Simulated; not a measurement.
# Grüneisen parameters and expansion of ZnCu (Pm-3m)

Aim: how the vibrations of ZnCu shift with volume, and the expansion that follows.

Method: DFT PBEsol, scalar-relativistic, plane waves, PAW.

This is a report of a sequence of runs, with most program output left out.

## (1) The structure

Symmetry: Pm-3m, No. 221, cubic system. The conventional cell has a = 2.945 Å, b = 2.945 Å, c = 2.945 Å, α = 90.00°, β = 90.00°, γ = 90.00°. Nearest to Zn lie 8 Cu at 2.55 Å. Cu has 8 Zn at 2.55 Å nearest. Farther neighbours are not listed.

Coordinates:

```cif
data_structure
_symmetry_space_group_name_H-M 'Pm-3m'
_symmetry_Int_Tables_number 221
_cell_length_a 2.9450
_cell_length_b 2.9450
_cell_length_c 2.9450
_cell_angle_alpha 90.000
_cell_angle_beta 90.000
_cell_angle_gamma 90.000
_cell_volume 25.54
loop_
_atom_site_label
_atom_site_type_symbol
_atom_site_symmetry_multiplicity
_atom_site_Wyckoff_symbol
_atom_site_fract_x
_atom_site_fract_y
_atom_site_fract_z
_atom_site_occupancy
Zn1 Zn 1 b 0.50000 0.50000 0.50000 1
Cu1 Cu 1 a 0.00000 0.00000 0.00000 1
```

## (2) A first coarse run

A cheap single point shows whether the cell is a metal or an insulator and how far it is from rest; that sets the k-mesh and the occupations of what follows.

The input, input.yaml:

```yaml
crystal:
  lattice:
    - [2.945, 0.0, 0.0]
    - [0.0, 2.945, 0.0]
    - [0.0, 0.0, 2.945]
  atoms:
    - { symbol: Zn, position: [0.5, 0.5, 0.5] }
    - { symbol: Cu, position: [0.0, 0.0, 0.0] }
kpoints:
  mp_grid: { grid: [6, 6, 6] }
hamiltonian:
  xc: pbesol
scf:
  occupations: { method: gaussian, width: 0.1 }
output:
  forces: true
  stress: true
  eigenvalues: true
```

On the command line:

```bash
$ dft run input.yaml --threads 4 --pin off --max-ram 8192MiB --backend cpu --events-out ev --progress --plain --runs-dir out
```

The job ended after 0.63 s (4 threads of Arm Neoverse N1, shared host; peak memory 0.32 GiB; 1.6 s of CPU time).

Numbers from this step:

- pressure: -4.132 GPa
- volume per atom: 12.77 Å³
- gap on the k-mesh: 0 eV

The start is under -4.1 GPa at this level and looks like a metal on this mesh.

## (3) Finding the static equilibrium

Phonons are second derivatives about a minimum, so cell and atoms are relaxed first, inside the symmetry of the start.

input.yaml, the sections that differ from step 2:

```yaml
kpoints:
  mp_grid: { grid: [14, 14, 14] }
output:
  forces: true
  stress: true
  eigenvalues: true
  write_density: true
  write_potential: true
  elf: true
  volumetric_format: npy
relax:
  adjacent_minimum: "off"
  f_tol: 0.005
  max_steps: 80
  cell: { stress_tol: 0.05 }
# crystal, hamiltonian, scf: as in step 2
```

Elapsed: 8.5 s, on 4 threads; peak memory 0.42 GiB.

Relaxation path:

| step | energy less that of the first step (eV) | largest force component (eV/Å) | pressure (GPa) | volume (Å³) |
| --- | --- | --- | --- | --- |
| 1 | 0.0000 | 0.0000 | -4.75 | 25.54 |
| 2 | -0.0128 | 0.0000 | -1.98 | 24.96 |
| 3 | -0.0154 | 0.0000 | 0.17 | 24.56 |
| 4 | -0.0154 | 0.0000 | 0.00 | 24.59 |
| 5* | -0.0146 | 0.0000 | 0.02 | 24.59 |

Relaxation steps marked * repeat the geometry before them on a plane-wave basis chosen anew for their cell, so energy and pressure can jump there.

The run keeps the 48 symmetry operations that it works with, so distortions that break them were not tested.

| conventional cell, symmetrised | before | after | change |
| --- | --- | --- | --- |
| a (Å) | 2.945 | 2.908 | -1.3 % |
| b (Å) | 2.945 | 2.908 | -1.3 % |
| c (Å) | 2.945 | 2.908 | -1.3 % |
| volume (Å³/atom) | 12.77 | 12.29 | -3.7 % |

The relaxed structure:

```xyz
2
Lattice="2.9079 0.0000 0.0000 0.0000 2.9079 0.0000 0.0000 0.0000 2.9079" Properties=species:S:1:pos:R:3 pbc="T T T"
Zn    1.4539    1.4539    1.4539
Cu    0.0000    0.0000    0.0000
```

This step gave:

```
pressure        : 0.01751 GPa
volume per atom : 12.29 Å³
```

ELF in the ac plane at fractional y = 0.000, with atoms of Cu within 0.2 Å of it. It is the smooth field of the valence electrons, not physical close to the nuclei.

Ten even steps from '_' (0.16) to '@' (0.93):
```
@@##--..______....______..--##
++--..________....________..--
....________........________..
__________............________
________......::::......______
______....................____
..........::........::........
..........::........::........
______....................____
________......::::......______
__________............________
....________........________..
++--..________....________..--
@@##--..______....______..--##
@@@@++..______....______..++@@
```
Columns run along a (2.9 Å), rows up along c (2.9 Å). Atoms in or near the plane, at fractional coordinates: Cu at (0.00, 0.00).

Valence density in the ac plane at fractional y = 0.000, with atoms of Cu within 0.2 Å of it. It is the smooth field of the valence electrons, not physical close to the nuclei.

Values in e/Å³, 15 rows by 15 columns:
```
48 34 13  4  1  0  0  0  0  0  0  1  4 13 34
18 13  6  2  1  0  0  0  0  0  0  1  2  6 13
 5  4  2  1  0  0  0  0  0  0  0  0  1  2  4
 1  1  1  0  0  0  0  0  0  0  0  0  0  1  1
 0  0  0  0  0  0  0  0  0  0  0  0  0  0  0
 0  0  0  0  0  0  0  0  0  0  0  0  0  0  0
 0  0  0  0  0  0  0  0  0  0  0  0  0  0  0
 0  0  0  0  0  0  0  0  0  0  0  0  0  0  0
 0  0  0  0  0  0  0  0  0  0  0  0  0  0  0
 0  0  0  0  0  0  0  0  0  0  0  0  0  0  0
 1  1  1  0  0  0  0  0  0  0  0  0  0  1  1
 5  4  2  1  0  0  0  0  0  0  0  0  1  2  4
18 13  6  2  1  0  0  0  0  0  0  1  2  6 13
48 34 13  4  1  0  0  0  0  0  0  1  4 13 34
70 48 18  5  1  0  0  0  0  0  0  1  5 18 48
```
Columns run along a (2.9 Å), rows up along c (2.9 Å). Atoms in or near the plane, at fractional coordinates: Cu at (0.00, 0.00).

Electrostatic potential energy in the ac plane at fractional y = 0.000, with atoms of Cu within 0.2 Å of it. With pseudopotentials it is smooth inside the atoms' cores, unlike the true potential.

Values in eV, 15 rows by 15 columns:
```
-41 -41 -38 -25  -5  10  15  16  16  15  10  -5 -25 -38 -41
-40 -38 -31 -16   2  12  15  16  16  15  12   2 -16 -31 -38
-28 -25 -16  -3   9  14  16  17  17  16  14   9  -3 -16 -25
 -7  -5   2   9  13  15  16  16  16  16  15  13   9   2  -5
  9  10  12  14  15  16  16  16  16  16  16  15  14  12  10
 15  15  15  16  16  16  16  16  16  16  16  16  16  15  15
 16  16  16  17  16  16  16  16  16  16  16  16  17  16  16
 16  16  16  17  16  16  16  16  16  16  16  16  17  16  16
 15  15  15  16  16  16  16  16  16  16  16  16  16  15  15
  9  10  12  14  15  16  16  16  16  16  16  15  14  12  10
 -7  -5   2   9  13  15  16  16  16  16  15  13   9   2  -5
-28 -25 -16  -3   9  14  16  17  17  16  14   9  -3 -16 -25
-40 -38 -31 -16   2  12  15  16  16  15  12   2 -16 -31 -38
-41 -41 -38 -25  -5  10  15  16  16  15  10  -5 -25 -38 -41
-41 -41 -40 -28  -7   9  15  16  16  15   9  -7 -28 -40 -41
```
Columns run along a (2.9 Å; values clipped at the 3rd and 97th percentile), rows up along c (2.9 Å). Atoms in or near the plane, at fractional coordinates: Cu at (0.00, 0.00).

The relaxation ends with a pressure of 0.02 GPa.

## (4) Tight relaxation

The thresholds are tightened for a last relaxation ahead of the phonons, and where mesh or smearing change with them the cell follows.

input.yaml, the sections that differ from step 3:

```yaml
crystal:
  lattice:
    - [2.9078796817, 0.0, 0.0]
    - [0.0, 2.9078796817, 0.0]
    - [0.0, 0.0, 2.9078796817]
  atoms:
    - { symbol: Zn, position: [0.5, 0.5, 0.5] }
    - { symbol: Cu, position: [0.0, 0.0, 0.0] }
kpoints:
  mp_grid: { grid: [16, 16, 16] }
scf:
  occupations: { method: methfessel_paxton, width: 0.2 }
relax:
  adjacent_minimum: "off"
  f_tol: 0.001
  max_steps: 60
  cell: { stress_tol: 0.01 }
# hamiltonian, output: as in step 3
```

Wall time 8.2 s (4 threads); peak memory 0.44 GiB; 30 s of CPU time.

Little changed from the start: no atom moved by 0.005 Å and no cell edge by 0.1 %.

This step gave:

```
pressure        : -2.13e-4 GPa
volume per atom : 12.30 Å³
```

Electrostatic potential energy in the ac plane at fractional y = 0.000, with atoms of Cu within 0.2 Å of it. With pseudopotentials it is smooth inside the atoms' cores, unlike the true potential.

Ten even steps from '_' (-41 eV) to '@' (17 eV):
```
______::**%%@@@@@@@@%%**::____
____..==##@@@@@@@@@@@@##==..__
::::==**%%@@@@@@@@@@@@%%**==::
++**##%%@@@@@@@@@@@@@@@@%%##**
%%%%@@@@@@@@@@@@@@@@@@@@@@@@%%
@@@@@@@@@@@@@@@@@@@@@@@@@@@@@@
@@@@@@@@@@@@@@@@@@@@@@@@@@@@@@
@@@@@@@@@@@@@@@@@@@@@@@@@@@@@@
@@@@@@@@@@@@@@@@@@@@@@@@@@@@@@
%%%%@@@@@@@@@@@@@@@@@@@@@@@@%%
++**##%%@@@@@@@@@@@@@@@@%%##**
::::==**%%@@@@@@@@@@@@%%**==::
____..==##@@@@@@@@@@@@##==..__
______::**%%@@@@@@@@%%**::____
______::++%%@@@@@@@@%%++::____
```
Columns run along a (2.9 Å; values clipped at the 3rd and 97th percentile), rows up along c (2.9 Å). Atoms in or near the plane, at fractional coordinates: Cu at (0.00, 0.00).

ELF in the ac plane at fractional y = 0.000, with atoms of Cu within 0.2 Å of it. It is the smooth field of the valence electrons, not physical close to the nuclei.

Values, 15 rows by 15 columns:
```
0.86 0.75 0.46 0.25 0.19 0.16 0.20 0.26 0.26 0.20 0.16 0.19 0.25 0.46 0.75
0.55 0.46 0.30 0.21 0.17 0.17 0.22 0.28 0.28 0.22 0.17 0.17 0.21 0.30 0.46
0.27 0.25 0.21 0.18 0.17 0.19 0.26 0.30 0.30 0.26 0.19 0.17 0.18 0.21 0.25
0.19 0.19 0.17 0.17 0.19 0.24 0.29 0.31 0.31 0.29 0.24 0.19 0.17 0.17 0.19
0.16 0.16 0.17 0.19 0.24 0.29 0.31 0.31 0.31 0.31 0.29 0.24 0.19 0.17 0.16
0.19 0.20 0.22 0.26 0.29 0.31 0.31 0.31 0.31 0.31 0.31 0.29 0.26 0.22 0.20
0.25 0.26 0.28 0.30 0.31 0.31 0.31 0.30 0.30 0.31 0.31 0.31 0.30 0.28 0.26
0.25 0.26 0.28 0.30 0.31 0.31 0.31 0.30 0.30 0.31 0.31 0.31 0.30 0.28 0.26
0.19 0.20 0.22 0.26 0.29 0.31 0.31 0.31 0.31 0.31 0.31 0.29 0.26 0.22 0.20
0.16 0.16 0.17 0.19 0.24 0.29 0.31 0.31 0.31 0.31 0.29 0.24 0.19 0.17 0.16
0.19 0.19 0.17 0.17 0.19 0.24 0.29 0.31 0.31 0.29 0.24 0.19 0.17 0.17 0.19
0.27 0.25 0.21 0.18 0.17 0.19 0.26 0.30 0.30 0.26 0.19 0.17 0.18 0.21 0.25
0.55 0.46 0.30 0.21 0.17 0.17 0.22 0.28 0.28 0.22 0.17 0.17 0.21 0.30 0.46
0.86 0.75 0.46 0.25 0.19 0.16 0.20 0.26 0.26 0.20 0.16 0.19 0.25 0.46 0.75
0.93 0.86 0.55 0.27 0.19 0.16 0.19 0.25 0.25 0.19 0.16 0.19 0.27 0.55 0.86
```
Columns run along a (2.9 Å), rows up along c (2.9 Å). Atoms in or near the plane, at fractional coordinates: Cu at (0.00, 0.00).

Valence density in the ac plane at fractional y = 0.000, with atoms of Cu within 0.2 Å of it. It is the smooth field of the valence electrons, not physical close to the nuclei.

Ten steps, logarithmic in the rise over the least value, from '_' (0 e/Å³) to '@' (70 e/Å³):
```
@@%%**--..____________..--**%%
##**==::..____________..::==**
==--::..________________..::--
......____________________....
______________________________
______________________________
______________________________
______________________________
______________________________
______________________________
......____________________....
==--::..________________..::--
##**==::..____________..::==**
@@%%**--..____________..--**%%
@@@@##==..____________..==##@@
```
Columns run along a (2.9 Å), rows up along c (2.9 Å). Atoms in or near the plane, at fractional coordinates: Cu at (0.00, 0.00).

The residual pressure is -2.1e-4 GPa, small enough for phonons.

## (5) Phonons, V/V0 1

Phonons at this volume give one point of F(V, T); meshes stay fixed along the series.

The input, input.yaml:

```yaml
crystal:
  lattice:
    - [2.9081802447, 0.0, 0.0]
    - [0.0, 2.9081802447, 0.0]
    - [0.0, 0.0, 2.9081802447]
  atoms:
    - { symbol: Zn, position: [0.5, 0.5, 0.5] }
    - { symbol: Cu, position: [0.0, 0.0, 0.0] }
kpoints:
  mp_grid: { grid: [16, 16, 16] }
hamiltonian:
  xc: pbesol
scf:
  occupations: { method: methfessel_paxton, width: 0.2 }
output:
  eigenvalues: true
phonons:
  method: dfpt
  qmesh: [4, 4, 4]
  temperatures: { t_max: 1000, t_step: 50 }
  qpath:
    path:
      - [[0.0, 0.0, 0.0], [0.0, 0.5, 0.0], [0.5, 0.5, 0.0], [0.0, 0.0, 0.0], [0.5, 0.5, 0.5], [0.0, 0.5, 0.0]]
      - [[0.5, 0.5, 0.5], [0.5, 0.5, 0.0]]
    npoints: 10
```

Wall time 14 min (4 threads); peak memory 3.2 GiB; 53 min of CPU time.

Numbers from this step:

```
Γ frequencies                            : 0, 0, 0, 210.3, 210.3, 210.3 cm⁻¹ (negative: imaginary)
lowest frequency on the path             : 0 cm⁻¹
zero-point energy                        : 0.05527 eV/cell
point group                              : m-3m
highest frequency                        : 236.4 cm⁻¹
Debye temperature from the second moment : 296 K
```

No LO-TO term. Phonon branches along the path, in cm⁻¹:

| point | branch 1 | branch 2 | branch 3 | branch 4 | branch 5 | branch 6 |
| --- | --- | --- | --- | --- | --- | --- |
| Γ | 0 | 0 | 0 | 210 | 210 | 210 |
| halfway | 89 | 89 | 104 | 195 | 195 | 205 |
| X | 151 | 151 | 152 | 152 | 161 | 184 |
| halfway | 81 | 81 | 154 | 156 | 214 | 221 |
| M | 23 | 23 | 158 | 167 | 236 | 236 |
| halfway | 20 | 118 | 148 | 177 | 183 | 224 |
| Γ | 0 | 0 | 0 | 210 | 210 | 210 |
| halfway | 79 | 79 | 124 | 200 | 205 | 205 |
| R | 149 | 149 | 149 | 173 | 173 | 173 |
| halfway | 79 | 88 | 141 | 159 | 212 | 220 |
| X | 151 | 151 | 152 | 152 | 161 | 184 |
| jump to R | 149 | 149 | 149 | 173 | 173 | 173 |
| halfway | 79 | 79 | 148 | 161 | 216 | 216 |
| M | 23 | 23 | 158 | 167 | 236 | 236 |

Tetrahedra on 24 24 24, mean over bins of 2 cm⁻¹. Phonon density of states against wavenumber; read off at these points:

wavenumber (cm⁻¹), phonon density of states (1/cm⁻¹/cell) and a bar:
```
     10.0     0.0002 
     20.0     0.0035 #
     30.0     0.0101 ####
     40.0     0.0133 ######
     50.0     0.0169 ########
     60.0     0.0201 #########
     70.0     0.0220 ##########
     80.0     0.0222 ##########
     90.0     0.0257 ###########
    100.0     0.0256 ###########
    110.0     0.0220 ##########
    120.0     0.0226 ##########
    130.0     0.0230 ##########
    140.0     0.0350 ################
    143.0     0.0374 #################
    150.0     0.0311 ##############
    160.0     0.0351 ################
    170.0     0.0435 ###################
    180.0     0.0264 ############
    190.0     0.0271 ############
    200.0     0.0315 ##############
    210.0     0.0534 ########################
    220.0     0.0668 ##############################
    230.0     0.0237 ###########
```

Harmonic. Thermo, by row:

| T (K) | F_vib (meV/atom) | S (J/mol-atom/K) | C_V (J/mol-atom/K) |
| --- | --- | --- | --- |
| 0 | 27.63 | 0 | 0 |
| 50 | 26.85 | 4.554 | 8.189 |
| 100 | 22.22 | 13.31 | 17.02 |
| 150 | 13.25 | 21.04 | 20.77 |
| 200 | 0.68 | 27.27 | 22.44 |
| 250 | -14.82 | 32.38 | 23.29 |
| 300 | -32.74 | 36.67 | 23.77 |
| 350 | -52.72 | 40.36 | 24.07 |
| 400 | -74.49 | 43.59 | 24.27 |
| 450 | -97.84 | 46.46 | 24.41 |
| 500 | -122.6 | 49.03 | 24.51 |
| 550 | -148.6 | 51.38 | 24.59 |
| 600 | -175.8 | 53.52 | 24.64 |
| 650 | -204.1 | 55.49 | 24.69 |
| 700 | -233.3 | 57.32 | 24.72 |
| 750 | -263.4 | 59.03 | 24.75 |
| 800 | -294.4 | 60.63 | 24.77 |
| 850 | -326.3 | 62.13 | 24.79 |
| 900 | -358.8 | 63.55 | 24.81 |
| 950 | -392.1 | 64.89 | 24.82 |
| 1000 | -426.1 | 66.16 | 24.83 |

The modes has structure finer than the step of the table below, so its rows give means over 5 cm⁻¹, whole bins alone (the curve runs from -10 to 253 cm⁻¹). Peaks (cm⁻¹: height): Cu 99.3: 0.0187, 142.4: 0.0269, 165.6: 0.0188, 216.9: 0.0316; Zn 99.3: 0.0140, 158.9: 0.0271, 167.2: 0.0314, 216.9: 0.0400.

Phonopy on the run's constants, 19x19x19 mesh, Gaussian sigma 2.0 cm⁻¹. Table of modes by wavenumber; means over each step; values in 1/cm⁻¹/cell:

| wavenumber (cm⁻¹) | Cu | Zn |
| --- | --- | --- |
| -5 | 5.2e-6 | 5.2e-6 |
| 0 | 3.0e-5 | 3.0e-5 |
| 5 | 8.7e-5 | 7.5e-5 |
| 10 | 4.0e-4 | 3.6e-4 |
| 15 | 7.9e-4 | 6.8e-4 |
| 20 | 0.00238 | 0.00205 |
| 25 | 0.00435 | 0.00379 |
| 30 | 0.00494 | 0.00435 |
| 35 | 0.00599 | 0.00510 |
| 40 | 0.00709 | 0.00605 |
| 45 | 0.00830 | 0.00727 |
| 50 | 0.00861 | 0.00723 |
| 55 | 0.00987 | 0.00817 |
| 60 | 0.0108 | 0.00918 |
| 65 | 0.0121 | 0.0100 |
| 70 | 0.0116 | 0.00934 |
| 75 | 0.0129 | 0.0106 |
| 80 | 0.0117 | 0.00958 |
| 85 | 0.0142 | 0.0111 |
| 90 | 0.0133 | 0.0107 |
| 95 | 0.0134 | 0.0107 |
| 100 | 0.0169 | 0.0128 |
| 105 | 0.0108 | 0.00873 |
| 110 | 0.0125 | 0.00980 |
| 115 | 0.0142 | 0.0100 |
| 120 | 0.0118 | 0.00912 |
| 125 | 0.0131 | 0.00923 |
| 130 | 0.0164 | 0.0103 |
| 135 | 0.0164 | 0.0103 |
| 140 | 0.0229 | 0.0103 |
| 145 | 0.0247 | 0.0102 |
| 150 | 0.0196 | 0.0100 |
| 155 | 0.0178 | 0.0171 |
| 160 | 0.0138 | 0.0237 |
| 165 | 0.0168 | 0.0250 |
| 170 | 0.0131 | 0.0270 |
| 175 | 0.0124 | 0.0199 |
| 180 | 0.0113 | 0.0163 |
| 185 | 0.0119 | 0.0160 |
| 190 | 0.0112 | 0.0148 |
| 195 | 0.0129 | 0.0169 |
| 200 | 0.0136 | 0.0175 |
| 205 | 0.0171 | 0.0219 |
| 210 | 0.0241 | 0.0304 |
| 215 | 0.0313 | 0.0392 |
| 220 | 0.0277 | 0.0355 |
| 225 | 0.0176 | 0.0226 |
| 230 | 0.0106 | 0.0135 |
| 235 | 0.00417 | 0.00523 |
| 240 | 3.3e-4 | 4.1e-4 |
| 245 | 9.0e-7 | 9.0e-7 |

No LO-TO term. The modes at Γ (shares of kinetic energy by element, %):

| mode | frequency (cm⁻¹) | symmetry | Zn % | Cu % |
| --- | --- | --- | --- | --- |
| 1 | 0.0 | T1u | 51 | 49 |
| 2 | 0.0 | T1u | 51 | 49 |
| 3 | 0.0 | T1u | 51 | 49 |
| 4 | 210.3 | T1u | 49 | 51 |
| 5 | 210.3 | T1u | 49 | 51 |
| 6 | 210.3 | T1u | 49 | 51 |

Displacements in mode 5 (210.3 cm⁻¹), the largest set to 1:
```
Zn1  0.00 -0.01 -0.97
Cu2  0.00  0.01  1.00
```

No mode is imaginary beyond numerical noise at the solved wavevectors.

## (6) A cell at another volume, V/V0 1.015

Symmetry fixes every atom, so a single point at the scaled cell gives the energy and pressure of this member.

The cell differs from the one that the last finished run ended in (a 2.908 → 2.923 Å, b 2.908 → 2.923 Å, c 2.908 → 2.923 Å).

input.yaml, the sections that differ from step 5:

```yaml
crystal:
  lattice:
    - [2.9226490413, 0.0, 0.0]
    - [0.0, 2.9226490413, 0.0]
    - [0.0, 0.0, 2.9226490413]
  atoms:
    - { symbol: Zn, position: [0.5, 0.5, 0.5] }
    - { symbol: Cu, position: [0.0, 0.0, 0.0] }
output:
  forces: true
  stress: true
  eigenvalues: true
# kpoints, hamiltonian, scf: as in step 5
# phonons: removed
```

Run time: 1.9 s. Hardware: 4 threads; peak memory 0.41 GiB.

This step gave:

- pressure: -1.970 GPa
- volume per atom: 12.48 Å³

The run ends at a pressure of -1.97 GPa.

## (7) Lattice dynamics at this volume, V/V0 1.015

The same q-mesh and k-mesh are kept at every volume, so that much of their error can cancel in the differences.

input.yaml, the sections that differ from step 6:

```yaml
output:
  eigenvalues: true
phonons:
  method: dfpt
  qmesh: [4, 4, 4]
  temperatures: { t_max: 1000, t_step: 50 }
  qpath:
    path:
      - [[0.0, 0.0, 0.0], [0.0, 0.5, 0.0], [0.5, 0.5, 0.0], [0.0, 0.0, 0.0], [0.5, 0.5, 0.5], [0.0, 0.5, 0.0]]
      - [[0.5, 0.5, 0.5], [0.5, 0.5, 0.0]]
    npoints: 10
# crystal, kpoints, hamiltonian, scf: as in step 6
```

The job ended after 14 min (4 threads; peak memory 3.2 GiB; 54 min of CPU time).

No LO-TO term. The phonon branches at the labelled points (cm⁻¹):

| point | branch 1 | branch 2 | branch 3 | branch 4 | branch 5 | branch 6 |
| --- | --- | --- | --- | --- | --- | --- |
| Γ | 0 | 0 | 0 | 204 | 204 | 204 |
| halfway | 86 | 86 | 101 | 188 | 188 | 198 |
| X | 146 | 146 | 147 | 147 | 155 | 178 |
| halfway | 78 | 78 | 150 | 152 | 207 | 214 |
| M | 21 | 21 | 154 | 163 | 228 | 228 |
| halfway | 19 | 115 | 143 | 171 | 177 | 217 |
| Γ | 0 | 0 | 0 | 204 | 204 | 204 |
| halfway | 76 | 76 | 121 | 193 | 198 | 198 |
| R | 143 | 143 | 143 | 168 | 168 | 168 |
| halfway | 76 | 86 | 135 | 154 | 205 | 212 |
| X | 146 | 146 | 147 | 147 | 155 | 178 |
| jump to R | 143 | 143 | 143 | 168 | 168 | 168 |
| halfway | 75 | 75 | 143 | 156 | 208 | 208 |
| M | 21 | 21 | 154 | 163 | 228 | 228 |

No mode is imaginary beyond numerical noise at the solved wavevectors. The highest zone-centre mode (no LO–TO term) moved by -3.2 % for a volume change of +1.5 %.

## (8) A cell at another volume, V/V0 0.985

The cell differs from the one that the last finished run ended in (a 2.923 → 2.894 Å, b 2.923 → 2.894 Å, c 2.923 → 2.894 Å).

input.yaml, the sections that differ from step 7:

```yaml
crystal:
  lattice:
    - [2.893566027, 0.0, 0.0]
    - [0.0, 2.893566027, 0.0]
    - [0.0, 0.0, 2.893566027]
  atoms:
    - { symbol: Zn, position: [0.5, 0.5, 0.5] }
    - { symbol: Cu, position: [0.0, 0.0, 0.0] }
output:
  forces: true
  stress: true
  eigenvalues: true
# kpoints, hamiltonian, scf: as in step 7
# phonons: removed
```

It took 1.9 s on 4 threads; peak memory 0.41 GiB; 6.3 s of CPU time.

The run ends at a pressure of 2.15 GPa.

(Part 1 of 2 ends here.)

[Logs are printed without paths, hosts, clocks, repeated set-up lines and the standing remarks that a program may print on its own settings, such as how far it seeks lower states.]

[Hosts, paths, dates, database ids (printed as entryN), source tags and the programs' standing remarks are cut or masked in the printed files.]

[A step with changed settings may run another functional than the one named; its input shows which.]

[Of the runs on displaced cells, only some may be shown.]
